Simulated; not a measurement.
## Dielectric response of CsPbCl3 (001), CsCl faces films

Wanted: ε of perovskite CsPbCl3 (001), CsCl faces by finite fields on slabs, and the band edges against the vacuum where run.

Main program and level: unnamed code; plane-wave DFT, PBE, built-in PAW, in the first sound run; inputs show where later runs differ.

### Step 1. Starting point

The cell holds 12 atoms: 3 Cs, 7 Cl and 2 Pb. Its edges and angles: a = 5.610 Å, b = 5.610 Å, c = 29.220 Å, α = 90.0°, β = 90.0°, γ = 90.0°. It derives from CsPbCl3 (perovskite CsPbCl3). Vacuum lies along c.

### Step 2. Relaxing the slab, 12 atoms, units 2

The structure is relaxed first, because levels and dipoles at a surface follow the positions of the outer atoms.

The input, input.yaml:

```yaml
crystal:
  lattice:
    - [5.61, 0.0, 0.0]
    - [0.0, 5.61, 0.0]
    - [0.0, 0.0, 29.22]
  atoms:
    - { symbol: Cs, position: [0.0, 0.0, 0.3080082136] }
    - { symbol: Cl, position: [0.5, 0.5, 0.3080082136] }
    - { symbol: Pb, position: [0.5, 0.5, 0.4040041068] }
    - { symbol: Cl, position: [0.0, 0.5, 0.4040041068] }
    - { symbol: Cl, position: [0.5, 0.0, 0.4040041068] }
    - { symbol: Cs, position: [0.0, 0.0, 0.5] }
    - { symbol: Cl, position: [0.5, 0.5, 0.5] }
    - { symbol: Pb, position: [0.5, 0.5, 0.5959958932] }
    - { symbol: Cl, position: [0.0, 0.5, 0.5959958932] }
    - { symbol: Cl, position: [0.5, 0.0, 0.5959958932] }
    - { symbol: Cs, position: [0.0, 0.0, 0.6919917864] }
    - { symbol: Cl, position: [0.5, 0.5, 0.6919917864] }
kpoints:
  mp_grid: { grid: [6, 6, 1] }
hamiltonian:
  xc: pbe
scf:
  occupations: { method: fixed }
  convergence: { dr2_threshold: 1.0e-09 }
efield:
  axis: 3
  dipole_correction: true
  ramp_position: 0.97
  ramp_width: 0.06
relax:
  f_tol: 0.003
  max_steps: 100
output:
  eigenvalues: true
  write_potential: true
  write_density: true
  volumetric_format: npy
```

Launch:

```sh
$ dft run input.yaml --threads 4 --pin off --max-ram 12288MiB --backend cpu --events-out ev --progress --plain --runs-dir out
```

Numbers of over 12 decimals in the logs are rounded to 6 here.

The program printed:

```text
Engine: dft, aarch64-unknown-linux-gnu
Pseudopotentials: kind: paw
Pseudopotential: Cs, paw, valence charge 9, recommended cutoff 420 eV (normal), Cs.paw
Pseudopotential: Cl, paw, valence charge 7, recommended cutoff 420 eV (normal), Cl.paw
Pseudopotential: Pb, paw, valence charge 14, recommended cutoff 420 eV (normal), Pb.paw
Functional definition: PBE
  parameter kappa = 0.804
  parameter beta = 0.066725
  exchange = pbe_x(kappa = kappa, mu = beta*pi^2/3)
  correlation = pbe_c(beta = beta)
Crystal: 12 atoms, lattice volume = 919.615 Å³
Basis set: ecut = 420 eV, 18005 PW (Γ), exchange–correlation on 80×80×400 points (8 copies of the dense FFT grid, shifted against one another)
Bands: 64, of which v1, the nominal top of the filled ones, is band 52 counted from 1 (51 counted from 0)
Symmetry: 8 space group operations
k-points: 10 of 36
Non-local potential: Cs, projectors of the file, l = 0: 3, l = 1: 2, l = 2: 2, l = 3: 2
Non-local potential: Cl, projectors of the file, l = 0: 2, l = 1: 2, l = 2: 2
Non-local potential: Pb, projectors of the file, l = 0: 2, l = 1: 2, l = 2: 2, l = 3: 2
PAW form: soft (Blöchl's): semilocal exchange-correlation on the pseudo side does not see the compensation charge
PAW one-centre angular grid: Cs, 194 points (default); XC on 64 Gauss nodes
PAW one-centre angular grid: Cl, 110 points (default); XC on 64 Gauss nodes
PAW one-centre angular grid: Pb, 590 points (default); XC on 64 Gauss nodes
Initial density: superposition of atomic densities (neutral atoms: chi_scale 0, normalization atom), corrected by the library's trained network
Initial wavefunctions: pseudopotential atomic-orbital guess
Functional: x = pbe(κ = 0.804, μ = 0.219515), c = pbe(β = 0.066725)
SCF iter   1: F=—  HF=-48400.293608 eV  |F-HF|=—  |Δ(HF+E_count)|=         —  Δρ=5.64e-4  dr2=7.72e-3  ethr=1.77e-3  p=0.000 e·Å  D=1.58e-14 V/Å  ΔV_dip=-0.00 eV  dr2_dipole=6.61e-10  V_vac-E_F(+/−)=3.45/3.45 eV  ⟨swp⟩=5.5  Hψ=2395  notcnv=0  defer=85
efield: sawtooth ramp at fractional position 0.9700 (set: `efield.ramp_position`, or a place that a band, a saddle search or an elastic batch's reference lends), width 0.0600; the density the first Hamiltonian is built on has a dipole p = 0.000 e·Å; the dipole correction subtracts the counter field D = 1.58e-14 V/Å, which shifts the + side's vacuum level by -0.00 eV against the − side's; the planar-averaged density in the ramp window peaks in size at 4.0e-6 e/Å³
preconditioner: auto → Resta (q_TF=auto, 1.897 Å⁻¹)  ε∞=1.9  [insulator: Δε(μ)=2.287 eV  Ē_g=12.438 eV  n_scr=112 (ndim 8)  ℏωp=12.1 eV  f_vac=0.513  ε∞_Penn≈1.9  vacuum switching on, ρ_ref=1.1e-2 e/Å³]
SCF iter   2: F=—  HF=-48400.292330 eV  |F-HF|=—  |Δ(HF+E_count)|=   1.28e-3  Δρ=2.34e-4  dr2=8.12e-4  ethr=7.42e-6  p=0.000 e·Å  D=4.63e-6 V/Å  ΔV_dip=-0.00 eV  dr2_dipole=9.41e-10  V_vac-E_F(+/−)=3.42/3.42 eV  ⟨swp⟩=4.3  Hψ=1333  notcnv=0  defer=100
density mixer auto → msr1: gapped (density of states about μ 0.01 of a free-electron gas's, 112 screened modes)
SCF iter   3: F=—  HF=-48400.292874 eV  |F-HF|=—  |Δ(HF+E_count)|=   5.44e-4  Δρ=1.08e-4  dr2=1.49e-4  ethr=7.81e-7  p=-0.000 e·Å  D=-3.17e-7 V/Å  ΔV_dip=0.00 eV  dr2_dipole=1.17e-11  V_vac-E_F(+/−)=3.44/3.44 eV  ⟨swp⟩=2.9  Hψ=1102  notcnv=0  defer=100
SCF iter   4: F=—  HF=-48400.293439 eV  |F-HF|=—  |Δ(HF+E_count)|=   5.65e-4  Δρ=4.60e-5  dr2=3.76e-5  ethr=1.43e-7  p=0.000 e·Å  D=1.21e-6 V/Å  ΔV_dip=-0.00 eV  dr2_dipole=8.71e-11  V_vac-E_F(+/−)=3.45/3.45 eV  ⟨swp⟩=3.1  Hψ=956  notcnv=0  defer=98
SCF iter   5: F=—  HF=-48400.293614 eV  |F-HF|=—  |Δ(HF+E_count)|=   1.75e-4  Δρ=1.16e-5  dr2=1.81e-6  ethr=3.62e-8  p=-0.000 e·Å  D=-4.05e-7 V/Å  ΔV_dip=0.00 eV  dr2_dipole=3.39e-12  V_vac-E_F(+/−)=3.45/3.45 eV  ⟨swp⟩=3.2  Hψ=941  notcnv=0  defer=98
SCF iter   6: F=—  HF=-48400.293282 eV  |F-HF|=—  |Δ(HF+E_count)|=   3.32e-4  Δρ=2.31e-6  dr2=5.77e-8  ethr=1.74e-9  p=0.000 e·Å  D=3.55e-7 V/Å  ΔV_dip=-0.00 eV  dr2_dipole=1.02e-11  V_vac-E_F(+/−)=3.45/3.45 eV  ⟨swp⟩=2.2  Hψ=1145  notcnv=0  defer=93
SCF iter   7: F=—  HF=-48400.293282 eV  |F-HF|=—  |Δ(HF+E_count)|=   2.30e-8  Δρ=5.92e-7  dr2=2.98e-9  ethr=5.54e-11  p=-0.000 e·Å  D=-4.20e-7 V/Å  ΔV_dip=0.00 eV  dr2_dipole=7.03e-12  V_vac-E_F(+/−)=3.45/3.45 eV  ⟨swp⟩=2.1  Hψ=1089  notcnv=0  defer=93
SCF iter   8: F=-48400.293282 eV  HF=-48400.293282 eV  |F-HF|=1.38e-10  |Δ(HF+E_count)|=   1.60e-8  Δρ=1.42e-7  dr2=2.21e-10  ethr=1.00e-12  p=0.000 e·Å  D=3.24e-7 V/Å  ΔV_dip=-0.00 eV  dr2_dipole=6.59e-12  V_vac-E_F(+/−)=3.45/3.45 eV  ⟨swp⟩=26.8  Hψ=6775  notcnv=0
SCF 1 converged in 8 iterations: F = -48400.293282 eV  dr2 = 2.21e-10
  greatest PAW one-centre occupation: 0.983 electrons in one spin orbital (limit 2), on the Pb atom at site 7 (counted from 0), in its partial waves of l = 2
relax step   1: F+E_penalty+E_count = -48400.29328238 eV  Δ(F+E_penalty+E_count) = +0.000e0 eV  max|allowed force component| = 5.373e-1 eV/Å  Δτ_max = 0.0000 Å  (8 SCF iters, accepted)
Initial density: handed on by an earlier stage of this run
Initial wavefunctions: those handed on with the density
iter 1 solved again at ethr=1.48e-4 eV; its pass at ethr=3.10e-3 eV (dr2=1.54e-1 eV) is discarded
SCF iter   1: F=—  HF=-48400.524314 eV  |F-HF|=—  |Δ(HF+E_count)|=         —  Δρ=2.09e-3  dr2=1.53e-1  ethr=1.48e-4  p=0.000 e·Å  D=3.24e-7 V/Å  ΔV_dip=-0.00 eV  dr2_dipole=1.82e-11  V_vac-E_F(+/−)=3.63/3.63 eV  ⟨swp⟩=1.2  Hψ=2100  notcnv=0  defer=91
efield: sawtooth ramp at fractional position 0.9700 (set: `efield.ramp_position`, or a place that a band, a saddle search or an elastic batch's reference lends), width 0.0600; the density the first Hamiltonian is built on has a dipole p = 0.000 e·Å; the dipole correction subtracts the counter field D = 3.24e-7 V/Å, which shifts the + side's vacuum level by -0.00 eV against the − side's; the planar-averaged density in the ramp window peaks in size at 1.4e-7 e/Å³
preconditioner: auto → Resta (q_TF=auto, 1.897 Å⁻¹)  ε∞=2.0  [insulator: Δε(μ)=2.457 eV  Ē_g=12.435 eV  n_scr=112 (ndim 8)  ℏωp=12.1 eV  f_vac=0.513  ε∞_Penn≈2.0  vacuum switching on, ρ_ref=1.1e-2 e/Å³]
SCF iter   2: F=—  HF=-48400.485234 eV  |F-HF|=—  |Δ(HF+E_count)|=   3.91e-2  Δρ=1.02e-3  dr2=1.21e-2  ethr=1.47e-4  p=-0.000 e·Å  D=-4.33e-7 V/Å  ΔV_dip=0.00 eV  dr2_dipole=9.75e-14  V_vac-E_F(+/−)=4.03/4.03 eV  ⟨swp⟩=2.7  Hψ=928  notcnv=0  defer=100  κ⁻¹=1.0e0(r=1)
density mixer auto → broyden: gapped, where msr1 would fit the directions that read negative (density of states about μ 0.00 of a free-electron gas's, 112 screened modes)
[...]
SCF 3 converged in 9 iterations: F = -48400.530535 eV  dr2 = 1.34e-10
  greatest PAW one-centre occupation: 0.983 electrons in one spin orbital (limit 2), on the Pb atom at site 2 (counted from 0), in its partial waves of l = 2
relax step   3: F+E_penalty+E_count = -48400.53053461 eV  Δ(F+E_penalty+E_count) = -4.500e-2 eV  max|allowed force component| = 1.344e-1 eV/Å  Δτ_max = 0.1487 Å  (9 SCF iters, accepted)
[...]
relax step   4: F+E_penalty+E_count = -48400.53962808 eV  Δ(F+E_penalty+E_count) = -9.093e-3 eV  max|allowed force component| = 1.042e-1 eV/Å  Δτ_max = 0.0465 Å  (8 SCF iters, accepted)
[...]
relax step   5: F+E_penalty+E_count = -48400.54374215 eV  Δ(F+E_penalty+E_count) = -4.114e-3 eV  max|allowed force component| = 1.132e-2 eV/Å  Δτ_max = 0.0340 Å  (8 SCF iters, accepted)
[...]
relax step   6: F+E_penalty+E_count = -48400.54391615 eV  Δ(F+E_penalty+E_count) = -1.740e-4 eV  max|allowed force component| = 2.740e-3 eV/Å  Δτ_max = 0.0130 Å  (8 SCF iters, accepted)
SCF iter   1: F=—  HF=-48400.544279 eV  |F-HF|=—  |Δ(HF+E_count)|=         —  Δρ=4.37e-5  dr2=3.87e-5  ethr=2.11e-7  p=-0.000 e·Å  D=-1.52e-8 V/Å  ΔV_dip=0.00 eV  dr2_dipole=9.89e-14  V_vac-E_F(+/−)=4.62/4.62 eV  ⟨swp⟩=2.8  Hψ=1311  notcnv=0  defer=100
efield: sawtooth ramp at fractional position 0.9700 (set: `efield.ramp_position`, or a place that a band, a saddle search or an elastic batch's reference lends), width 0.0600; the density the first Hamiltonian is built on has a dipole p = -0.000 e·Å; the dipole correction subtracts the counter field D = -1.52e-8 V/Å, which shifts the + side's vacuum level by +0.00 eV against the − side's; the planar-averaged density in the ramp window peaks in size at 1.7e-7 e/Å³
preconditioner: auto → Resta (q_TF=auto, 1.897 Å⁻¹)  ε∞=1.9  [insulator: Δε(μ)=2.407 eV  Ē_g=12.636 eV  n_scr=112 (ndim 8)  ℏωp=12.1 eV  f_vac=0.518  ε∞_Penn≈1.9  vacuum switching on, ρ_ref=1.2e-2 e/Å³]
SCF iter   2: F=—  HF=-48400.544274 eV  |F-HF|=—  |Δ(HF+E_count)|=   4.99e-6  Δρ=2.25e-5  dr2=4.70e-6  ethr=3.72e-8  p=-0.000 e·Å  D=-7.20e-8 V/Å  ΔV_dip=0.00 eV  dr2_dipole=5.90e-14  V_vac-E_F(+/−)=4.63/4.63 eV  ⟨swp⟩=2.0  Hψ=942  notcnv=0  defer=83  κ⁻¹=1.0e0(r=1)
density mixer auto → broyden: gapped, where msr1 would fit the directions that read negative (density of states about μ 0.00 of a free-electron gas's, 112 screened modes)
SCF iter   3: F=—  HF=-48400.543928 eV  |F-HF|=—  |Δ(HF+E_count)|=   3.46e-4  Δρ=9.81e-6  dr2=1.02e-6  ethr=4.52e-9  p=-0.000 e·Å  D=-2.10e-8 V/Å  ΔV_dip=0.00 eV  dr2_dipole=1.05e-14  V_vac-E_F(+/−)=4.62/4.62 eV  ⟨swp⟩=2.1  Hψ=1055  notcnv=0  defer=59  κ⁻¹=9.6e-2(r=2)
SCF iter   4: F=—  HF=-48400.543928 eV  |F-HF|=—  |Δ(HF+E_count)|=   2.39e-7  Δρ=2.62e-6  dr2=6.06e-8  ethr=9.83e-10  p=-0.000 e·Å  D=-3.53e-8 V/Å  ΔV_dip=0.00 eV  dr2_dipole=6.13e-16  V_vac-E_F(+/−)=4.62/4.62 eV  ⟨swp⟩=2.0  Hψ=772  notcnv=0  defer=59  κ⁻¹=7.3e-3(r=3)
SCF iter   5: F=—  HF=-48400.543928 eV  |F-HF|=—  |Δ(HF+E_count)|=   3.99e-8  Δρ=8.58e-7  dr2=3.98e-9  ethr=5.83e-11  p=-0.000 e·Å  D=-4.25e-8 V/Å  ΔV_dip=0.00 eV  dr2_dipole=1.81e-15  V_vac-E_F(+/−)=4.62/4.62 eV  ⟨swp⟩=2.2  Hψ=863  notcnv=0  defer=62  κ⁻¹=2.0e-4(r=4)
SCF iter   6: F=-48400.543928 eV  HF=-48400.543928 eV  |F-HF|=2.47e-10  |Δ(HF+E_count)|=   3.83e-9  Δρ=2.23e-7  dr2=2.30e-10  ethr=1.00e-12  p=-0.000 e·Å  D=-5.44e-8 V/Å  ΔV_dip=0.00 eV  dr2_dipole=1.59e-13  V_vac-E_F(+/−)=4.62/4.62 eV  ⟨swp⟩=14.5  Hψ=4403  notcnv=0
SCF 7 converged in 6 iterations: F = -48400.543928 eV  dr2 = 2.30e-10
relax step   7: F+E_penalty+E_count = -48400.54392799 eV  Δ(F+E_penalty+E_count) = -1.183e-5 eV  max|allowed force component| = 9.777e-4 eV/Å  Δτ_max = 0.0033 Å  (6 SCF iters, accepted)
WARN: The output density's exchange-correlation potential varies sharply where the density is thin. Do not read a vacuum level from v_tot or v_xc, or from such a field of the output density. On a cell that repeats whose density bears no net charge and no dipole along the vacuum's axis use v_es (v_loc + v_h of the components); under efield.dipole_correction with no amplitude use v_es + v_field, which holds any externa [...]
SCF converged after 6 iterations
Stability not checked: this state was not tested for a lower state beside it, because the mixer in use, unlike msr1, does not test its closes by its own steps (another_mixer; see scf.mixing.algorithm and scf.lower_state_search)
Free energy (F): -48400.543928 eV
Harris-Foulkes:  -48400.543928 eV  (|F-HF|=2.47e-10)
Internal energy: -48400.543928 eV  (E = F + TS)
E sigma→0 (E₀):  -48400.543928 eV
Fermi energy:    -0.696865 eV
Dipole field:    D = 0.000000 V/Å  (p = 0.000001 e·Å, saw-weighted, corrected)
Work function:   Φ+ = 4.6232 eV   Φ− = 4.6232 eV
Levels:          The Fermi level and band energies are counted from a zero that moves with the ramp; work functions are not
--- Per-component energies (eV) ---
  E_band       = -997.440917
  E_kinetic    = 2127.476184
  E_local      = -52018.171796  (includes V_loc(G=0)·N_el)
  E_nonlocal   = 989.710289
  E_hartree    = 25051.504278
  E_xc         = -1717.807196
  E_vxc        = -1501.815644  (∫ρ·V_xc dr)
  E_paw        = -40619.265632  (= ΣΔE_a)
  E_vpaw       = -697.649632  (= ΣTr[D̂ρ^β])
  E_aug_tail   = 0.000725  (compensation charges beyond the density's cutoff)
  E_efield     = 0.000000  (sawtooth field / dipole correction)
  E_vefield    = 0.000000  (∫n·V_field dr)
  E_ewald      = 17786.009220
  E_smearing   = -0.000000  (= −TS)
  E_closure    = 0.000000  (closes the sum)
  Σ components = -48400.543928   (vs F -48400.543928, Δ=0.00e0)
--- Forces (eV/Å), atoms counted from 1 ---
  atom   1  Cs    -0.00000000     0.00000000     0.00024897
  atom   2  Cl     0.00000000     0.00000000    -0.00097775
  atom   3  Pb     0.00000000     0.00000000     0.00036248
  atom   4  Cl     0.00000000     0.00000000    -0.00022374
  atom   5  Cl     0.00000000     0.00000000    -0.00022374
  atom   6  Cs    -0.00000000     0.00000000     0.00000009
  atom   7  Cl    -0.00000000     0.00000000     0.00000011
  atom   8  Pb     0.00000000     0.00000000    -0.00036161
  atom   9  Cl    -0.00000000     0.00000000     0.00022352
  atom  10  Cl     0.00000000     0.00000000     0.00022352
  atom  11  Cs     0.00000000     0.00000000    -0.00024865
  atom  12  Cl    -0.00000000     0.00000000     0.00097676
  max |Σ_I F_I| component: 3.62e-8 eV/Å
--- Band table (eV; the first three rows and the last of 10) ---
  k-point 0: bands = [... 48 lower, -2.4696, -2.4622, -2.4622, -2.0439, 2.6588, 2.7888, 3.1846, 3.7971, ... 8 higher]
  k-point 1: bands = [... 48 lower, -2.4805, -2.4741, -2.4203, -1.9882, 2.8003, 2.9536, 3.2193, 3.8539, ... 8 higher]
  k-point 2: bands = [... 48 lower, -2.5005, -2.4581, -2.2554, -1.7452, 2.8548, 3.1001, 3.2198, 3.3681, ... 8 higher]
  k-point 9: bands = [... 48 lower, -2.4028, -2.4028, -1.0580, -0.6969, 1.7102, 1.7102, 1.9165, 1.9165, ... 8 higher]
--- Relaxed structure (7 steps of the walk, 7 accepted, 0 SCFs on fresh bases) ---
  F+E_penalty+E_count = -48400.54392799 eV   max|allowed force component| = 9.777e-4 eV/Å
  atoms:
    - { symbol: Cs, position: [0, 0.0, 0.318066] }
    - { symbol: Cl, position: [0.500000, 0.500000, 0.301843] }
    - { symbol: Pb, position: [0.500000, 0.500000, 0.398304] }
    - { symbol: Cl, position: [0, 0.500000, 0.400564] }
    - { symbol: Cl, position: [0.500000, 0.0, 0.400564] }
    - { symbol: Cs, position: [0, 0.0, 0.500000] }
    - { symbol: Cl, position: [0.500000, 0.500000, 0.500000] }
    - { symbol: Pb, position: [0.500000, 0.500000, 0.601696] }
    - { symbol: Cl, position: [0, 0.500000, 0.599436] }
    - { symbol: Cl, position: [0.500000, 0.0, 0.599436] }
    - { symbol: Cs, position: [0, 0.0, 0.681934] }
    - { symbol: Cl, position: [0.500000, 0.500000, 0.698157] }
```

Wall time 1.9 min (4 threads of Arm Neoverse V2, shared host); peak memory 1.8 GiB; 7.2 min of CPU time.

Relaxation path:

```
step  energy less that of the first step (eV)  largest force component (eV/Å)
   1                                   0.0000                          0.5373
   2                                  -0.1922                          0.2071
   3                                  -0.2373                          0.1344
   4                                  -0.2463                          0.1042
   5                                  -0.2505                          0.0113
   6                                  -0.2506                          0.0027
   7                                  -0.2506                          0.0010
```

The run keeps the 8 symmetry operations that it works with, so distortions that break them were not tested.

The atoms that moved most (Å):

```
atom     dx     dy      dz  length
Cs11  0.000  0.000  -0.294   0.294
 Cs1  0.000  0.000   0.294   0.294
Cl12  0.000  0.000   0.180   0.180
 Cl2  0.000  0.000  -0.180   0.180
 Pb8  0.000  0.000   0.167   0.167
 Pb3  0.000  0.000  -0.167   0.167
 Cl4  0.000  0.000  -0.101   0.101
 Cl5  0.000  0.000  -0.101   0.101
```

This step gave:

```yaml
gap_on_the_k_mesh: 2.407 eV
dipole_along_the_normal: 9.96e-7 e·Å
ionisation_energy_upper_face: 4.623 eV
electron_affinity_upper_face: 2.216 eV
```

Running mean over 5.61 Å of the planar mean; the ramp of the sawtooth is left out. Electron's electrostatic potential energy less the highest filled level against z:

z (Å), electron's electrostatic potential energy less the highest filled level (eV) and a bar from the least value:
```
        4       4.62 ##############################
        5       4.58 ##############################
        6       3.88 ##########################
        7       2.76 ####################
        8       2.23 #################
        9       0.56 ########
       10      -0.62 #
       11      -0.74 
       12      -0.79 
       13      -0.70 #
       14      -0.28 ###
       15      -0.15 ####
       16      -0.65 #
       17      -0.81 
       18      -0.75 
       19      -0.66 #
       20       0.11 #####
       21       2.02 ################
       22       2.62 ###################
       23       3.59 ########################
       24       4.53 #############################
       25       4.62 ##############################
       26       4.62 ##############################
```

The relaxation took 7 steps and lowered the energy by 0.25 eV; the largest force on the free atoms ends at 9.8e-4 eV/Å.

The gap is 2.41 eV, with the valence edge 4.62 eV and the conduction edge 2.22 eV under the upper vacuum level.

[end of part 1 of 5]

[Logs are printed without paths, hosts, clocks, repeated set-up lines and the standing remarks that a program may print on its own settings, such as how far it seeks lower states.]

[Hosts, paths, dates, database ids (printed as entryN), source tags and the programs' standing remarks are cut or masked in the printed files.]

[Maps of the electrostatic potential energy from the program leave out the sawtooth potential of an applied field or a dipole correction, so their vacuum need not be flat; planar profiles and work functions include it.]
